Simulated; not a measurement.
# SnTe (puckered monolayer (GeS type)): band gap by G0W0 on HSE06, part 2 of 2

Wanted: the fundamental gap of SnTe (puckered monolayer (GeS type)) with a many-body correction, and what it costs.

HSE06, then G0W0 on it, plane waves, PAW. Known limits of the many-body steps: not at the basis limit; coarse mesh for a sheet; no spin-orbit coupling.

So far. Step 2 (The starting point: HSE06): The gap is direct, at (0.400, 0.000, 0.000).

In doubt: masses and optical values from hybrid runs of this build are listed as unsure, which bears on the screening that GW takes from such a start.

### 3. One-shot GW

G0W0 replaces the xc potential by the self-energy, built once from these orbitals. Only a window of levels is corrected, while the sums run over the empty bands that the input names.

This step: G0W0 on HSE06, plane waves, PAW.

Contents of input.yaml:

```yaml
crystal:
  lattice:
    - [4.5594486497, 0.0, 0.0]
    - [0.0, 4.5616783254, 0.0]
    - [0.0, 0.0, 29.5]
  atoms:
    - { symbol: Sn, position: [0.0553144511, 0.0, 0.5452180727] }
    - { symbol: Te, position: [0.5446855489, 0.5, 0.5535172982] }
    - { symbol: Sn, position: [0.5553144511, 0.5, 0.4547819273] }
    - { symbol: Te, position: [0.0446855489, 0.0, 0.4464827018] }
  periodic: [true, true, false]
kpoints:
  mp_grid: { grid: [6, 6, 1] }
hamiltonian:
  xc: hse06
scf:
  occupations: { method: fixed }
gw:
  n_empty_bands: 747
  ecut_chi: 66.0
  qp_bands: [v2, c2]
  qp_kpoints: band_edges
  screening: { model: contour_deformation }
```

Started as:

```sh
> dft run input.yaml --threads 3 --pin off --max-ram 92160MiB --backend cuda --events-out ev --progress --plain --runs-dir out --devices 1 --max-vram 13GiB
```

Numbers of over 12 decimals in the logs are rounded to 6 here.

Output:

```text
GPUs: using 1 of 1 available (devices: 1).
[...]
GPU FFT provider: cuFFT
GPU libraries: cuBLAS 13.8.2, cuFFT 12.4.0, cuSOLVER 12.3.4
Crystal: 4 atoms, lattice volume = 613.563 Å³
Basis set: ecut = 420 eV, 11979 PW (Γ)
Bands: 36, of which v1, the nominal top of the filled ones, is band 30 counted from 1 (29 counted from 0)
Symmetry: 4 space group operations
[...]
k-points: 16 of 36 (time reversal used)
[...]
GPU buffer pool allocated for 204800 grid points (all kernels)
[...]
SCF iter   1: F=—  HF=-26009.243642 eV  |F-HF|=—  |Δ(HF+E_count)|=         —  Δρ=6.88e-4  dr2=2.73e-2  ethr=1.77e-3  ⟨swp⟩=9.6  Hψ=2523  notcnv=0
[...]
SCF iter   4: F=-26009.240615 eV  HF=-26009.240577 eV  |F-HF|=3.77e-5  |Δ(HF+E_count)|=   2.38e-4  Δρ=9.03e-5  dr2=8.89e-5  ethr=1.14e-6  ⟨swp⟩=4.5  Hψ=1517  notcnv=0  defer=3
SCF 1 stopped early in 4 iterations: F = -26009.240615 eV  dr2 = 8.89e-5
[...]
GPU FFT provider: cuFFT
GPU libraries: cuBLAS 13.8.2, cuFFT 12.4.0, cuSOLVER 12.3.4
[...]
GPU buffer pool allocated for 204800 grid points (all kernels)
[...]
Frozen-core exchange: fock
SCF iter   1: F=—  HF=-26026.219242 eV  |F-HF|=—  |Δ(HF+E_count)|=         —  Δρ=2.08e-3  dr2=3.20e-2  ethr=1.48e-6  ⟨swp⟩=11.1  Hψ=3145  notcnv=0
[...]
SCF iter   7: F=-26026.219619 eV  HF=-26026.219619 eV  |F-HF|=5.38e-7  |Δ(HF+E_count)|=   7.41e-6  Δρ=1.00e-5  dr2=1.64e-6  ethr=4.69e-8  ⟨swp⟩=4.0  Hψ=1494  notcnv=0
SCF 2 stopped early in 7 iterations: F = -26026.219619 eV  dr2 = 1.64e-6
[...]
hybrid outer 1: dexx = +1.185e-2 eV, tail = 1.78e-4 eV
GPU FFT provider: cuFFT
GPU libraries: cuBLAS 13.8.2, cuFFT 12.4.0, cuSOLVER 12.3.4
GPU buffer pool allocated for 204800 grid points (all kernels)
[...]
Frozen-core exchange: fock
SCF iter   1: F=—  HF=-26026.219283 eV  |F-HF|=—  |Δ(HF+E_count)|=         —  Δρ=1.36e-5  dr2=1.73e-6  ethr=1.48e-6  ⟨swp⟩=3.3  Hψ=1324  notcnv=0
[...]
SCF iter   3: F=-26026.219286 eV  HF=-26026.219286 eV  |F-HF|=4.75e-9  |Δ(HF+E_count)|=   1.71e-7  Δρ=3.40e-6  dr2=4.35e-8  ethr=4.57e-11  ⟨swp⟩=4.1  Hψ=3278  notcnv=0  defer=1
SCF 3 converged in 3 iterations: F = -26026.219286 eV  dr2 = 4.35e-8
[...]
NSCF: frozen V_eff on 16 k-points
Exchange-term sweep: 0 of 16 (spin, k) points
Exchange-term sweep: 1 of 16 (spin, k) points, by pair densities for want of memory
Exchange-term sweep: 2 of 16 (spin, k) points, by pair densities for want of memory
Exchange-term sweep: 3 of 16 (spin, k) points, by pair densities for want of memory
Exchange-term sweep: 4 of 16 (spin, k) points, by pair densities for want of memory
Exchange-term sweep: 5 of 16 (spin, k) points, by pair densities for want of memory
Exchange-term sweep: 6 of 16 (spin, k) points, by pair densities for want of memory
Exchange-term sweep: 7 of 16 (spin, k) points, by pair densities for want of memory
Exchange-term sweep: 8 of 16 (spin, k) points, by pair densities for want of memory
Exchange-term sweep: 9 of 16 (spin, k) points, by pair densities for want of memory
Exchange-term sweep: 10 of 16 (spin, k) points, by pair densities for want of memory
Exchange-term sweep: 11 of 16 (spin, k) points, by pair densities for want of memory
Exchange-term sweep: 12 of 16 (spin, k) points, by pair densities for want of memory
Exchange-term sweep: 13 of 16 (spin, k) points, by pair densities for want of memory
Exchange-term sweep: 14 of 16 (spin, k) points, by pair densities for want of memory
Exchange-term sweep: 15 of 16 (spin, k) points, by pair densities for want of memory
Exchange-term sweep: 16 of 16 (spin, k) points, by pair densities for want of memory
G₀W₀ screening: q 1/16
[... further progress lines ...]
[...]
Free energy (F): -26026.219286 eV
Frozen-core exchange: fock
[...]
Internal energy: -26026.219286 eV  (E = F + TS)
E sigma→0 (E₀):  -26026.219286 eV
Fermi energy:    -4.607341 eV
[...]
--- Band table (eV; the first three rows and the last of 16) ---
  k-point 0: bands = [... 26 lower, -7.7648, -6.5099, -6.4961, -5.6214, -2.5537, -1.0782]
  k-point 1: bands = [... 26 lower, -7.3022, -6.3152, -5.7416, -5.7031, -2.6154, -1.2886]
  k-point 2: bands = [... 26 lower, -6.7355, -5.9286, -5.7235, -4.6092, -2.8970, -2.7262]
  k-point 15: bands = [... 26 lower, -8.1775, -8.1775, -6.5873, -6.5873, -1.0874, -1.0874]
  the weakly bound empty levels are not read free of the cell's end (exact_exchange)
  guard bands above this table: 4 of the run's 36 bands. The solve was not asked for them (output.publish_guard_bands: true or output.eigenvalues: true publishes all)
--- G₀W₀: contour deformation, 6 samples at zero and on the imaginary axis and 1 off it, 36 q-points, 747 empty bands' worth ---
  eigenvalues of the whole cell's RPA ε∞ on this k-mesh (on a slab, of 1 + 4πα/V) = 1.1847, 6.7791, 6.8070; static W/v taken at q = 0 is 0.360486
  bands read: the sum over 777 bands ends inside a degenerate multiplet in 7 slots, whose members it reads at an even weight; the widest, k=3: bands 777 to 778 (counted from 1) at 1/2 each
  gw.qp_kpoints: band_edges: 10 of 16 stored k-points solved, in 1 pass; an edge of the gap read off the rows below is read off those points alone
    valence top: of the k-points left out ik 13 came nearest to being solved in a further pass, in band 29 (counted from 1, as in the quasiparticle table): it holds the edge there only if its correction is more favourable than any solved in that band by at least 0.981 eV; those differ by 0.107 eV
    conduction bottom: of the k-points left out ik 13 came nearest to being solved in a further pass, in band 32 (counted from 1, as in the quasiparticle table): it holds the edge there only if its correction is more favourable than any solved in that band by at least 0.634 eV; those differ by 0.191 eV
    ik  band        ε_KS         Σx   Σc(E_QP)       V_xc       Z   E_QP_lin       E_QP  E_QP is
     0    29     -6.4961   -14.9334     1.6136   -13.3194  0.7044    -6.4964    -6.4964  root
     0    30     -5.6214   -14.9924     1.2864   -13.6226  0.7162    -5.7050    -5.7047  root
     0    31     -2.5537    -5.6978    -3.1017    -8.8204  0.7400    -2.5327    -2.5328  root
     0    32     -1.0782    -4.8749    -3.5810    -8.3977  0.7415    -1.1363    -1.1365  root
     1    29     -5.7416   -14.6364     0.9673   -13.6267  0.7096    -5.7840    -5.7839  root
     1    30     -5.7031   -14.9535     1.2629   -13.6064  0.7145    -5.7876    -5.7874  root
     1    31     -2.6154    -5.5705    -3.1141    -8.7057  0.7416    -2.5942    -2.5943  root
     1    32     -1.2886    -8.0191    -3.6834   -11.7676  0.7258    -1.2240    -1.2234  root
     2    29     -5.7235   -13.8751     0.7542   -13.0226  0.7138    -5.8222    -5.8218  root
     2    30     -4.6092   -14.2724     0.2508   -13.9502  0.7324    -4.6807    -4.6805  root
     2    31     -2.8970    -8.1973    -3.0142   -11.3274  0.7371    -2.7806    -2.7811  root
     2    32     -2.7262    -8.1562    -3.0496   -11.3157  0.7312    -2.6159    -2.6164  root
     3    29     -4.7774   -13.2739     0.0380   -13.1288  0.7340    -4.8848    -4.8844  root
     3    30     -4.7774   -13.2739     0.0380   -13.1288  0.7340    -4.8848    -4.8844  root
     3    31     -2.9766    -8.5267    -2.8456   -11.5043  0.7335    -2.8440    -2.8445  root
     3    32     -2.9766    -8.5267    -2.8456   -11.5043  0.7335    -2.8440    -2.8445  root
     4    29     -5.7372   -14.6362     0.9677   -13.6264  0.7096    -5.7794    -5.7793  root
     4    30     -5.7038   -14.9535     1.2630   -13.6063  0.7145    -5.7883    -5.7881  root
     4    31     -2.6138    -5.5701    -3.1141    -8.7053  0.7416    -2.5928    -2.5928  root
     4    32     -1.2814    -7.9601    -3.6975   -11.7233  0.7373    -1.2158    -1.2156  root
     5    29     -5.4856   -14.5909     0.8937   -13.6200  0.7181    -5.5631    -5.5628  root
     5    30     -4.9169   -14.9691     0.6753   -14.2510  0.7271    -4.9598    -4.9597  root
     5    31     -2.8208    -8.1134    -3.0935   -11.3228  0.7333    -2.7046    -2.7050  root
     5    32     -2.5796    -5.6573    -3.1441    -8.8295  0.7413    -2.5515    -2.5515  root
     6    29     -5.6980   -13.5829     0.6212   -12.8673  0.7177    -5.7929    -5.7925  root
     6    30     -4.8707   -14.7293     0.6143   -14.0507  0.7284    -4.9351    -4.9349  root
     6    31     -3.0402    -8.2054    -2.9976   -11.3293  0.7358    -2.9134    -2.9139  root
     6    32     -2.2932    -5.7807    -3.1508    -8.9697  0.7376    -2.2549    -2.2550  root
     8    29     -5.7271   -13.8726     0.7534   -13.0211  0.7137    -5.8256    -5.8252  root
     8    30     -4.6073   -14.2705     0.2464   -13.9534  0.7324    -4.6782    -4.6780  root
     8    31     -2.9105    -8.2072    -3.0060   -11.3288  0.7372    -2.7945    -2.7950  root
     8    32     -2.7310    -8.1552    -3.0467   -11.3120  0.7312    -2.6205    -2.6209  root
     9    29     -5.6944   -13.5810     0.6196   -12.8671  0.7178    -5.7891    -5.7888  root
     9    30     -4.8700   -14.7299     0.6129   -14.0529  0.7284    -4.9342    -4.9340  root
     9    31     -3.0482    -8.2052    -2.9948   -11.3263  0.7358    -2.9215    -2.9221  root
     9    32     -2.2911    -5.7779    -3.1510    -8.9670  0.7376    -2.2529    -2.2530  root
    12    29     -4.7803   -13.2614     0.0303   -13.1245  0.7340    -4.8872    -4.8869  root
    12    30     -4.7803   -13.2614     0.0303   -13.1245  0.7340    -4.8872    -4.8869  root
    12    31     -2.9778    -8.4920    -2.8551   -11.4796  0.7332    -2.8447    -2.8453  root
    12    32     -2.9778    -8.4920    -2.8551   -11.4796  0.7332    -2.8447    -2.8453  root
```

Run time: 6.9 min. Hardware: 1 × NVIDIA H100 80GB HBM3 (shared by 6 runs) with 3 threads of AMD EPYC 7R13 (Zen 3), shared host; peak memory 7.3 GiB; 9.9 min of CPU time.

Numbers from this step:

| Item | Value |
| --- | --- |
| bands summed | 777 |
| plane waves in the screening matrix | 731 |
| q-points in the mesh | 36 |
| G0W0 gap on the mesh | 1.756 eV |
| k of the valence top | 0.3333, 0, 0 |
| k of the conduction bottom | 0.3333, 0.1667, 0 |
| starting gap on the mesh | 1.559 eV |
| Z at the valence top | 0.7324 |
| Z at the conduction bottom | 0.7358 |
| least direct G0W0 gap on the computed points | 1.883 eV |

The gap on the mesh goes from 1.56 eV to 1.76 eV, a correction of +0.20 eV. Between the two edge states, bare exchange in place of the xc potential would open the gap by 3.44 eV, and correlation takes back 3.24 eV. The start differs from the 1.03 eV found before because this mesh misses an edge.

Limits: finite bands, cutoff and mesh; coarse mesh for a sheet; no spin-orbit coupling. v1 is the top filled band, c1 the lowest empty one. Levels before and after the correction, in eV, zero at the valence-band top of each column:

|  | conduction bottom | valence top |
| --- | --- | --- |
| HSE06 | 1.56 | 0.00 |
| G0W0 | 1.76 | 0.00 |

|  | level | occupation | energy (eV) |
| --- | --- | --- | --- |
| HSE06 | (0.333 0 0) v2 | 2 | -1.120 |
| HSE06 | (0.333 0 0) v1 | 2 | 0.000 |
| HSE06 | (0.333 0 0) c1 | 0 | 1.697 |
| HSE06 | (0.333 0 0) c2 | 0 | 1.876 |
| HSE06 | (0.333 0.167 0) v2 | 2 | -1.087 |
| HSE06 | (0.333 0.167 0) v1 | 2 | -0.263 |
| HSE06 | (0.333 0.167 0) c1 | 0 | 1.559 |
| HSE06 | (0.333 0.167 0) c2 | 0 | 2.316 |
| G0W0 | (0.333 0 0) v2 | 2 | -1.147 |
| G0W0 | (0.333 0 0) v1 | 2 | 0.000 |
| G0W0 | (0.333 0 0) c1 | 0 | 1.883 |
| G0W0 | (0.333 0 0) c2 | 0 | 2.057 |
| G0W0 | (0.333 0.167 0) v2 | 2 | -1.111 |
| G0W0 | (0.333 0.167 0) v1 | 2 | -0.256 |
| G0W0 | (0.333 0.167 0) c1 | 0 | 1.756 |
| G0W0 | (0.333 0.167 0) c2 | 0 | 2.425 |

How the two edges are built up, in eV (the quasiparticle level is the starting level plus Σx plus Σc less Vxc):

```csv
run,edge,start,Σx,Σc,Vxc,Z,QP
G0W0,valence top,-4.61,-14.27,0.25,-13.95,0.73,-4.68
G0W0,conduction bottom,-3.05,-8.21,-2.99,-11.33,0.74,-2.92
```

For a hybrid start, Vxc holds its share of exact exchange.

### 4. Outcome

```
HSE06 gap            : 1.03 eV, direct
G0W0 gap on the mesh : 1.76 eV, from k = (0.333, 0.000, 0.000) to k = (0.333, 0.167, 0.000)
GW settings          : 6×6×1 mesh, 747 empty bands, screening to 66 eV
known limits         : not at the basis limit; coarse mesh for a sheet; no spin-orbit coupling
```

The starting gap on the GW mesh lies 0.53 eV above that of the first step, which used other files or more points, so the gap over the zone is lower by roughly that much. The correction moves the gap on the mesh from 1.56 eV to 1.76 eV (+0.20 eV): the valence edge shifts by −0.07 eV and the conduction edge by +0.13 eV on the run's own scale; in a sheet such absolute shifts are far from their band limit. Z is 0.73 and 0.74 at the edges, as usual for well-defined quasiparticles. The GW step took 6.9 min, about 15 times the 28 s of the HSE06 step. Bands and cutoff are finite, so the gap is not at the basis limit. The miss can reach some tenths of an eV and take either sign; the mesh is an error of its own. Against experiment, by G0W0@HSE06: the gap of 1.76 eV lies +0.09 eV from the measured 1.67 eV (electronic, 1.8 K, on graphene on 6H-SiC(0001), 2021). The computed sheet is free-standing; a substrate or cover screens it further and lowers both gap and binding, while the exciton line moves little. The calculation has static nuclei and no excitons; a measured gap holds zero-point and thermal motion, which mostly lowers it. With atoms this heavy the missing spin-orbit coupling can matter too. The mesh in the plane is coarse for a sheet; gap and any exciton binding can still move on denser ones.

[Paths, hosts, dates, memory and timing lines, banners, echoed tables and standing remarks are left out of the program output.]

[Logs are printed without paths, hosts, clocks, repeated set-up lines and the standing remarks that a program may print on its own settings, such as how far it seeks lower states.]

[Runs of the session that timed out or met a known fault of the program may be left out.]

[Cells called generated may have been cut or substituted from an entry of the Crystallography Open Database or the Materials Project.]

[Hosts, paths, dates, database ids (printed as entryN), source tags and the programs' standing remarks are cut or masked in the printed files.]
